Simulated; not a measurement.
# 1 ML Fe on Mo(001), 3 substrate layers: which magnetic order is lowest, part 2 of 2

Does 1 ML Fe on Mo(001), 3 substrate layers prefer parallel or opposed moments?

Plane-wave spin-polarised DFT; first run at PBE; each input names its own settings.

So far, largest site moment (μB): step 4 (order 1, typed as ferro +) 1.80.

## (5) Run 2 (antiferro q=(1/2,1/2,0) +−)

Level of this step: PBE; plane-wave spin-polarised DFT, collinear, PAW, self-consistent single point; PAW set soft_1.

Wavevectors q are in fractions of the reciprocal vectors of the first cell as typed.

Opposed moments come next; the k mesh has the same density, so that energies compare.

This order needs a doubled cell of 8 atoms.

Contents of input.yaml:

```yaml
crystal:
  lattice:
    - [6.29366, 0.0, 0.0]
    - [3.14683, 3.14683, 0.0]
    - [0.0, 0.0, 18.534941]
  atoms:
    - { symbol: Mo, position: [0.0, 0.0, 0.38572891] }
    - { symbol: Mo, position: [0.5, 0.0, 0.38572891] }
    - { symbol: Mo, position: [0.0, 0.5, 0.4595449] }
    - { symbol: Mo, position: [0.5, 0.5, 0.4595449] }
    - { symbol: Mo, position: [0.0, 0.0, 0.55035655] }
    - { symbol: Mo, position: [0.5, 0.0, 0.55035655] }
    - { symbol: Fe, position: [0.0, 0.5, 0.61436664], spin: 2.8 }
    - { symbol: Fe, position: [0.5, 0.5, 0.61436664], spin: -2.8 }
magnetization:
  spin_polarized: true
kpoints:
  mp_grid: { grid: [6, 12, 1] }
hamiltonian:
  xc: pbe
  pseudopotentials: { kind: paw, paw: { folder: soft_1 } }
scf:
  occupations: { method: fermi_dirac, width: 0.05 }
checkpoint:
  write: ground.run
  compress: false
  write_wavefunctions: false
  write_every: 100000
output:
  write_density: true
  write_potential: true
  elf: true
  volumetric_format: npy
```

On the command line:

```console
$ dft run input.yaml --threads 4 --pin off --max-ram 8192MiB --backend cpu --events-out ev --progress --plain --runs-dir out
```

Numbers of over 12 decimals in the logs are rounded to 6 here.

Log:

```text
[...]
Crystal: 8 atoms, lattice volume = 367.086 Å³
Basis set: ecut = 420 eV, 7237 PW (Γ)
Bands: 73, of which v1, the nominal top of the filled ones, is band 58 counted from 1 (57 counted from 0)
Symmetry: 8 space group operations
[...]
k-points: 16 of 72
[...]
Starting moments: Σ|m| = 5.6 μB on 2 of 8 sites
Starting magnetic order: antiferromagnet; a translation exchanges its spin sublattices: spin-degenerate at every k-point
[...]
the translation (0.5, 0, 0) carries every atom to within crystal.symmetry.tolerance of an atom of its element with the starting moment reversed, but both spin channels are solved: the dense FFT box has an odd point count along it
SCF iter   1: F=—  HF=-38694.279314 eV  |F-HF|=—  |Δ(HF+E_count)|=         —  Δρ=3.00e-2 (↑3.00e-2 ↓3.00e-2)  dr2=4.16e1  dr2_m=1.60e-1  M=-0.000 μB ∫|m|=5.569 μB  β_m=0.30  ethr=3.10e-3  ⟨swp⟩=9.4  Hψ=10577  notcnv=0  defer=4
[...]
SCF iter  12: F=-38689.973229 eV  HF=-38689.973229 eV  |F-HF|=3.07e-9  |Δ(HF+E_count)|=   3.98e-8  Δρ=1.80e-6 (↑1.80e-6 ↓1.23e-6)  dr2=1.70e-8  dr2_m=4.61e-9  M=-0.000 μB ∫|m|=5.393 μB  ethr=5.52e-11  ⟨swp⟩=11.0  Hψ=8516  notcnv=0
SCF 1 converged in 12 iterations: F = -38689.973229 eV  dr2 = 1.70e-8
[...]
WARN: The output density's exchange-correlation potential varies sharply where the density is thin. Do not read a vacuum level from v_tot or v_xc, or from such a field of the output density. On a cell that repeats whose density bears no net charge and no dipole along the vacuum's axis use v_es (v_loc + v_h of the components); under efield.dipole_correction with no amplitude use v_es + v_field, which holds any externa [...]
SCF converged after 12 iterations
Magnetization: -0.0000 μB (58.0000 up, 58.0000 down)
Absolute magnetization: 5.4124 μB (∫|ρ↑−ρ↓|, with the PAW one-centre terms)
[...]
Per-site moments (μB) at R_I (Å): [(-1.2999934788683228e-6, 1.077500), (-1.2999934790641295e-6, 1.077500), (0.020907, 1.077500), (-0.020907, 1.077500), (-2.4028069832017973e-6, 1.040193), (-2.40280698419362e-6, 1.040193), (2.218073, 1.040193), (-2.218064, 1.040193)]
Free energy (F): -38689.973229 eV
[...]
Internal energy: -38689.909917 eV  (E = F + TS)
E sigma→0 (E₀):  -38689.941573 eV
Entropy (-TS):   -0.063312 eV (-7.914 meV/atom)
Fermi energy:    3.772136 eV
[...]
--- Band table (eV; the first three rows and the last of 32) ---
  k-point 0 ↑: bands = [... 54 lower, 3.3016, 3.3016, 3.7458, 3.9583, 3.9583, 4.2596, 4.4334, 4.5844, ... 11 higher]
  k-point 1 ↑: bands = [... 54 lower, 3.3188, 3.3325, 3.4575, 4.0259, 4.1517, 4.2506, 4.3625, 4.5892, ... 11 higher]
  k-point 2 ↑: bands = [... 54 lower, 3.1629, 3.3502, 3.4381, 3.7616, 3.9854, 4.3249, 4.4191, 4.6684, ... 11 higher]
  k-point 15 ↓: bands = [... 54 lower, 3.0310, 3.0571, 3.4088, 3.4926, 3.4941, 4.0051, 4.2422, 4.7225, ... 11 higher]
```

Run time: 45 s. Hardware: 4 threads of Arm Neoverse V1, shared host; peak memory 1.3 GiB; 2.9 min of CPU time.

Site moment by atom:

```tsv
atom	site moment (μB)
Mo1	0.00
Mo2	0.00
Mo3	0.02
Mo4	-0.02
Mo5	0.00
Mo6	0.00
Fe7	2.22
Fe8	-2.22
```

The run ends antiferromagnetic, with moments up to 2.22 μB, 23.4 meV an atom below the first run in free energy.

## (6) Run 3 (antiferro q=(0,1/2,0) +−)

The density is converged from the given moments; the state reached depends on that start.

The cell is doubled to 8 atoms to hold this order.

This run holds the same structure in another cell (a 6.294 → 3.147 Å, b 4.450 → 6.294 Å, γ 45.0 → 90.0°).

input.yaml, the sections that differ from step 5:

```yaml
crystal:
  lattice:
    - [3.14683, 0.0, 0.0]
    - [0.0, 6.29366, 0.0]
    - [0.0, 0.0, 18.534941]
  atoms:
    - { symbol: Mo, position: [0.0, 0.0, 0.38572891] }
    - { symbol: Mo, position: [0.0, 0.5, 0.38572891] }
    - { symbol: Mo, position: [0.5, 0.25, 0.4595449] }
    - { symbol: Mo, position: [0.5, 0.75, 0.4595449] }
    - { symbol: Mo, position: [0.0, 0.0, 0.55035655] }
    - { symbol: Mo, position: [0.0, 0.5, 0.55035655] }
    - { symbol: Fe, position: [0.5, 0.25, 0.61436664], spin: 2.8 }
    - { symbol: Fe, position: [0.5, 0.75, 0.61436664], spin: -2.8 }
kpoints:
  mp_grid: { grid: [12, 6, 1] }
# magnetization, hamiltonian, scf, checkpoint: as in step 5
# output: removed
```

Log:

```text
[...]
Crystal: 8 atoms, lattice volume = 367.086 Å³
Basis set: ecut = 420 eV, 7199 PW (Γ)
Bands: 73, of which v1, the nominal top of the filled ones, is band 58 counted from 1 (57 counted from 0)
Symmetry: 4 space group operations
[...]
k-points: 28 of 72
[...]
Starting moments: Σ|m| = 5.6 μB on 2 of 8 sites
[...]
Per-site moments (μB) at R_I (Å): [(-2.519233902870136e-6, 1.077500), (-2.519233902948941e-6, 1.077500), (0.00217345, 1.077500), (-0.00217109, 1.077500), (-1.719300571545611e-6, 1.040193), (-1.7193005726068482e-6, 1.040193), (2.166738, 1.040193), (-2.166730, 1.040193)]
Free energy (F): -38689.933372 eV
[...]
Internal energy: -38689.857614 eV  (E = F + TS)
E sigma→0 (E₀):  -38689.895493 eV
Entropy (-TS):   -0.075759 eV (-9.470 meV/atom)
Fermi energy:    3.820331 eV
[...]
[key lines of the parts left out:]
SCF converged after 13 iterations
Magnetization: -0.0000 μB (58.0000 up, 58.0000 down)
```

Wall time 58 s (4 threads); peak memory 1.4 GiB.

Site moment by atom:

```tsv
atom	site moment (μB)
Mo1	0.00
Mo2	0.00
Mo3	0.00
Mo4	0.00
Mo5	0.00
Mo6	0.00
Fe7	2.17
Fe8	-2.17
```

The run ends antiferromagnetic, with moments up to 2.17 μB, 18.4 meV an atom below the first run in free energy.

## (7) The states side by side

Lowest of the starts tried; no proof of the ground state. Ranking, by row:

```tsv
typed order	final state	order kept	energy over the lowest (meV an atom)	energy (meV a magnetic atom)	largest moment (μB)	net moment (μB a cell)	atoms
antiferro q=(1/2,1/2,0) +-	antiferromagnetic	yes	0	0	2.218	0	8
antiferro q=(0,1/2,0) +-	antiferromagnetic	yes	4.982	19.93	2.167	0	8
ferro +	ferromagnetic	yes	23.42	93.68	1.804	1.269	4
```

## (8) Do the couplings give these energies?

Couplings from a run on the lowest state (constrained moments), the nearest shells, then any above a tenth of the largest J:

```tsv
pair	distance (Å)	mean J (meV)	range within the shell (meV)
Fe–Fe	3.15	-10.2	0
Fe–Fe	4.45	-2.77	0
Fe–Fe	6.29	-0.362	0
```

With E = −Σ J e·e over ordered pairs, summed pair by pair out to 7.04 Å, the orders cost (meV a magnetic atom):

```tsv
typed order	self-consistent	from the couplings
antiferro q=(1/2,1/2,0) +-	0.0	0.0
antiferro q=(0,1/2,0) +-	19.9	12.0
ferro +	93.7	68.4
```

## (9) Outcome

```json
{
 "lowest state found": "antiferromagnetic (typed antiferro q=(1/2,1/2,0) +−)",
 "largest site moment in that state": "2.22 μB",
 "net moment a cell in that state": "0 μB",
 "next state": "antiferromagnetic, 19.9 meV a magnetic atom higher"
}
```

**Reading.** Of the runs that finished, the antiferromagnetic state from the start «antiferro q=(1/2,1/2,0) +−» lies lowest, with moments up to 2.22 μB, 20 meV a magnetic atom below the next, another antiferromagnetic state. A coupling run on the lowest state with moments reads a negative rotation (-20 meV a cell at q = (0.00, 0.25, 0.00) of its cell, a point of a coarse mesh), so another order, collinear or not, may lie lower; for orders in the ranking the self-consistent energies outweigh this reading. The couplings rank the orders as the self-consistent runs do; the largest miss is 25.3 meV, on an order at 93.7 meV. These are free energies at a smearing of 0.05 eV; extrapolated to zero width the step to the next state is 23.0 meV a magnetic atom.

Caveats: Only free energies at a smearing of 0.05 eV are compared; with states at the Fermi level the differences shift at zero width. Only 3 distinct collinear end states were compared; further patterns, canted and longer-period orders are not in the ranking.

[Logs and program files are shortened in this print: banners, set-up blocks, solver, clock and traceback lines can be left out without a mark of their own.]

[Logs are printed without paths, hosts, clocks, repeated set-up lines and the standing remarks that a program may print on its own settings, such as how far it seeks lower states.]

[Hosts, paths, dates, database ids (printed as entryN), source tags and the programs' standing remarks are cut or masked in the printed files.]

[Where a cell is said to come from a database of computed structures, the database is the Materials Project.]
